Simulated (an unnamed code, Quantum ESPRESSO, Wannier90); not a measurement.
# Ballistic channels from Wannier functions: straight Sn chain, spacing 2.75 Å, part 5 of 5

Aim: a Wannier model and the conductance steps that follow from it, for this wire: straight Sn chain, spacing 2.75 Å.

Quantum ESPRESSO 7.5 and Wannier90 3.1.0; plane-wave DFT, PBE, GBRV ultrasoft pseudopotentials; cross-check by the unnamed code with PAW datasets.

So far. Step 2 (Self-consistent run): The run needed 12 iterations to bring the estimated error under 1e-07 Ry. Step 6 (Wannier functions and transport): Bands and channels are those of the Wannier model: bands that were not projected, and all outside the frozen window, are missing or only approximate.

### 10. Cross-check with the unnamed code

As a check, the same structure is run in the unnamed code.

Level of this step: plane-wave DFT, PBE, unnamed-code PAW (unnamed code).

System of this step: straight Sn chain, spacing 2.75 Å, 2 periods. The cell holds 2 atoms: 2 Sn. Its edges and angles: a = 8.000 Å, b = 8.000 Å, c = 5.500 Å, α = 90.0°, β = 90.0°, γ = 90.0°. Vacuum lies along a and b. The structure's axis is c.

The input, input.yaml:

```yaml
crystal:
  lattice:
    - [8.0, 0.0, 0.0]
    - [0.0, 8.0, 0.0]
    - [0.0, 0.0, 5.5]
  atoms:
    - { symbol: Sn, position: [0.0, 0.0, 0.0] }
    - { symbol: Sn, position: [0.0, 0.0, 0.5] }
kpoints:
  mp_grid: { grid: [1, 1, 14] }
hamiltonian:
  xc: pbe
scf:
  occupations: { method: fermi_dirac, width: 0.05 }
  convergence: { dr2_threshold: 1.0e-08 }
output:
  transmission:
    leads: [[0, 0]]
    e_range: [-4.0, 2.0]
    de: 0.05
    kmesh: [1, 1]
    reduced_basis: true
```

Command:

```console
dft run input.yaml --threads 2 --pin off --max-ram 4096MiB --backend cpu --events-out ev --progress --plain --runs-dir out
```

Numbers of over 12 decimals in the logs are rounded to 6 here.

Log:

```text
Engine: dft, aarch64-unknown-linux-gnu
Pseudopotentials: kind: paw
Pseudopotential: Sn, paw, valence charge 14, recommended cutoff 420 eV (normal), Sn.paw
Functional definition: PBE
  parameter kappa = 0.804
  parameter beta = 0.066725
  exchange = pbe_x(kappa = kappa, mu = beta*pi^2/3)
  correlation = pbe_c(beta = beta)
Crystal: 2 atoms, lattice volume = 352.000 Å³
Basis set: ecut = 420 eV, 6883 PW (Γ)
Bands: 18, of which v1, the nominal top of the filled ones, is band 14 counted from 1 (13 counted from 0)
Symmetry: 32 space group operations
Space group: P4/mmm (ITA 123), of the structure as read, at distance tolerance 7.1e-5 Å
k-points: 8 of 14
Non-local potential: Sn, projectors of the file, l = 0: 2, l = 1: 2, l = 2: 2, l = 3: 2
PAW form: soft (Blöchl's): semilocal exchange-correlation on the pseudo side does not see the compensation charge
PAW one-centre angular grid: Sn, 590 points (default); XC on 64 Gauss nodes
Initial density: superposition of atomic densities (neutral atoms: chi_scale 0, normalization atom), corrected by the library's trained network
Initial wavefunctions: pseudopotential atomic-orbital guess
Functional: x = pbe(κ = 0.804, μ = 0.219515), c = pbe(β = 0.066725)
SCF iter   1: F=—  HF=-12045.724341 eV  |F-HF|=—  |Δ(HF+E_count)|=         —  Δρ=1.09e-3  dr2=5.28e-3  ethr=1.77e-3  ⟨swp⟩=6.1  Hψ=781  notcnv=0
preconditioner: auto → LDOS  [insulator: Δε(μ)=0.301 eV  Ē_g=5.794 eV  σ=0.050 eV  W_gap=0.77  n_scr=38 (ndim 8)  ℏωp=5.6 eV  f_vac=0.666  D(μ)=2.45/eV (n_scr^D=8)  ε∞_Penn≈1.9  β→1.0]
SCF iter   2: F=—  HF=-12045.724783 eV  |F-HF|=—  |Δ(HF+E_count)|=   4.41e-4  Δρ=3.36e-4  dr2=2.28e-4  ethr=1.89e-5  ⟨swp⟩=2.2  Hψ=353  notcnv=0
SCF iter   3: F=—  HF=-12045.725146 eV  |F-HF|=—  |Δ(HF+E_count)|=   3.63e-4  Δρ=8.45e-5  dr2=2.85e-5  ethr=8.14e-7  ⟨swp⟩=3.0  Hψ=280  notcnv=0
SCF iter   4: F=—  HF=-12045.725164 eV  |F-HF|=—  |Δ(HF+E_count)|=   1.76e-5  Δρ=4.24e-5  dr2=4.16e-6  ethr=1.02e-7  ⟨swp⟩=2.0  Hψ=256  notcnv=0
SCF iter   5: F=—  HF=-12045.725174 eV  |F-HF|=—  |Δ(HF+E_count)|=   1.04e-5  Δρ=8.05e-6  dr2=1.73e-7  ethr=1.48e-8  ⟨swp⟩=2.0  Hψ=256  notcnv=0
SCF iter   6: F=-12045.725174 eV  HF=-12045.725174 eV  |F-HF|=3.51e-9  |Δ(HF+E_count)|=   2.02e-7  Δρ=1.29e-6  dr2=7.04e-9  ethr=3.57e-11  ⟨swp⟩=3.6  Hψ=558  notcnv=0
SCF 1 converged in 6 iterations: F = -12045.725174 eV  dr2 = 7.04e-9
  greatest PAW one-centre occupation: 0.991 electrons in one spin orbital (limit 2), on the Sn atom at site 1 (counted from 0), in its partial waves of l = 2
transmission: 7 of 42 steps passed
transmission: 14 of 42 steps passed
[...]
transmission: 42 of 42 steps passed
SCF converged after 6 iterations
Free energy (F): -12045.725174 eV
Harris-Foulkes:  -12045.725174 eV  (|F-HF|=3.51e-9)
Internal energy: -12045.705182 eV  (E = F + TS)
E sigma→0 (E₀):  -12045.715178 eV
Entropy (-TS):   -0.019992 eV (-9.996 meV/atom)
Fermi energy:    -2.118848 eV
--- Per-component energies (eV) ---
  E_band       = -512.324879
  E_kinetic    = 370.542846
  E_local      = -5241.596310  (includes V_loc(G=0)·N_el)
  E_nonlocal   = -65.331730
  E_hartree    = 2658.973416
  E_xc         = -762.800320
  E_vxc        = -188.381483  (∫ρ·V_xc dr)
  E_paw        = -8269.380465  (= ΣΔE_a)
  E_vpaw       = -705.498595  (= ΣTr[D̂ρ^β])
  E_aug_tail   = -0.000001  (compensation charges beyond the density's cutoff)
  E_ewald      = -736.112619
  E_smearing   = -0.019992  (= −TS)
  E_closure    = -0.000000  (closes the sum)
  Σ components = -12045.725174   (vs F -12045.725174, Δ=0.00e0)
--- Band table (eV; the first three rows and the last of 8) ---
  k-point 0: bands = [... 10 lower, -10.3729, -5.2851, -4.6620, -2.8842, -2.8842, 1.0343, 1.1225, 1.1225]
  k-point 1: bands = [... 10 lower, -10.3476, -5.8072, -4.0786, -2.8555, -2.8555, 0.9870, 0.9870, 1.0590]
  k-point 2: bands = [... 10 lower, -10.2716, -6.4920, -3.2106, -2.7695, -2.7695, 0.6468, 0.6468, 1.1330]
  k-point 7: bands = [... 10 lower, -9.0998, -9.0998, -1.5283, -1.5283, -1.5283, -1.5283, 1.9202, 1.9202]
--- Transmission ---
  basis      : 561 plane waves across, 7 finite elements along
  points     : 1, standing for a mesh of 1 x 1
  energies   : 121 from -4.000000 to 2.000000 eV about the Fermi level, 0.050000 eV apart; the leads are filled to 0.000000 eV, and channels, transmission and decay are at 0.000000 eV
  crystal 0  : Sn2, at the sites [0, 0], period 5.5000 Å: whole cells are its period
    offset         : up to 0.0000 Å between an atom of the period and one for which it stands
    channels       : 3.000000e0 a spin
    conductance    : none, the energies end too early or step too widely for 300 K: set another output.transmission.e_range or a lower de, or, where they end at an eighth of basis.ecutwfc, a higher one
```

Wall time 48 s (2 threads of Arm Neoverse V1, shared host); peak memory 0.69 GiB; 93 s of CPU time.

This step gave:

| Quantity | Value |
| --- | --- |
| free energy | -12045.7252 eV |
| energy at zero smearing | -12045.7152 eV |
| smearing term TS | 0.01999 eV |
| Fermi energy | -2.119 eV |
| symmetry operations | 32 |
| lead channels at the Fermi level, one spin | 3 |

Per spin. Table of open channels by energy, zero at the Fermi level:

```
energy (eV)  open channels
     -4.000              1
     -3.800              1
     -3.600              1
     -3.400              1
     -3.200              1
     -3.000              0
     -2.800              0
     -2.600              0
     -2.400              1
     -2.200              1
     -2.000              1
     -1.800              1
     -1.600              1
     -1.400              1
     -1.200              1
     -1.000              1
     -0.800              1
     -0.600              3
     -0.400              3
     -0.200              3
      0.000              3
      0.200              3
      0.400              3
      0.600              3
      0.800              3
      1.000              3
      1.200              3
      1.400              3
      1.600              3
      1.800              3
      2.000              3
```

### 11. Worked from the printed numbers

3 channels × 77.48 µS = 232 µS, a two-terminal resistance of 12.906/3 = 4.30 kΩ whatever the wire's length, as long as nothing scatters.

### 12. What came out

```json
{
 "open channels at the Fermi level, per spin": "3",
 "total spread": "9.84 Å²",
 "gauge-invariant spread": "8.37 Å²",
 "largest band misfit in the frozen window": "0.0286 eV",
 "channels at the Fermi level by the unnamed code": "3"
}
```

In words: The wire offers 3 channels per spin at the Fermi level. Between -4 and 1.5 eV the channel count from Wannier functions equals that from the unnamed code's layer matching at 97 % of the energies; outside the frozen window the Wannier bands are not held to the plane-wave ones. Each plane-wave level in the frozen window has a Wannier level within 0.03 eV; this test doesn't see extra bands that a model may add. The wire is perfect, so the conductance only counts bands: each channel, with its partner of the other spin, carries G₀ = 2e²/h. It was run without spin polarisation, which was not tested.

[Logs are printed without paths, hosts, clocks, repeated set-up lines and the standing remarks that a program may print on its own settings, such as how far it seeks lower states.]

[Hosts, paths, dates, database ids (printed as entryN), source tags and the programs' standing remarks are cut or masked in the printed files.]

[Maps of the electrostatic potential energy from the unnamed code leave out the sawtooth potential of an applied field or a dipole correction, so their vacuum need not be flat; planar profiles and work functions include it.]
